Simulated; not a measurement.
# A thicker film of ZnF2 (110) from three thinner ones

In a field along its normal an insulating film takes a dipole p. Written as a length, p/(ε₀AE), it should grow by 1 − 1/ε for each ångström added.

**Method.** Plane waves with PAW datasets (the program's set soft_2), LDA; rutile films relaxed at a bulk in-plane lattice constant near the measured one, then held in weak fields of both signs with a dipole correction (A is the cell's area, E the outer field).

```tsv
run	distance between the outer atoms (Å)	p/(ε₀AE) (Å)
2 units	5.982	4.174
3 units	8.920	6.116
4 units	12.307	8.121
5 units	15.462	?
```

Q: Estimate the withheld value from the rows shown.

A least-squares line through the 3 rows shown has slope 0.6232 and intercept 0.4848; no row lies more than 0.072 Å off it. That slope means ε = 1/(1 − 0.6232) = 2.65. At 15.462 it gives 0.6232 × 15.462 + 0.4848 = 10.121 Å, beyond the rows fitted. Rounding and scatter of the rows alone allow about ±0.146 Å there.

The run itself gives 10.094 Å: a miss of −0.027 Å, or 0.3 % of the value. The length is met to within 1 %, though ε is more sensitive than the length: the two thickest films give ε = 2.67.

Caveats: This is the electronic response alone. A unit is one step of the cut along the normal (a plane, a pair of planes or a cell), and the layers relax along it, away from their bulk spacing where the functional's lattice constant differs from the one held.

Wall times in the study that this comes from, which may hold more runs than are used here (LDA, ZnF2, k-mesh 8×4×1, cutoff 420 eV), all on 8 threads of Intel Xeon Platinum 8488C (Sapphire Rapids), shared host:

| run | atoms | runs | wall time |
| --- | --- | --- | --- |
| relaxation of atoms | 12 | 3 | 17 to 49 s each |
| SCF | 12 | 2 | 8.9 to 9.3 s each |
| relaxation of atoms | 18 | 1 | 77 s |
| SCF | 18 | 2 | 16 to 17 s each |
| relaxation of atoms | 24 | 3 | 68 s to 2.3 min each |
| SCF | 24 | 2 | 32 to 34 s each |
| relaxation of atoms and DOS | 30 | 1 | 3.7 min |
| SCF | 30 | 2 | 47 to 48 s each |
| relaxation of atoms | 30 | 2 | 96 to 98 s each |

[Logs are printed without paths, hosts, clocks, repeated set-up lines and the standing remarks that a program may print on its own settings, such as how far it seeks lower states.]
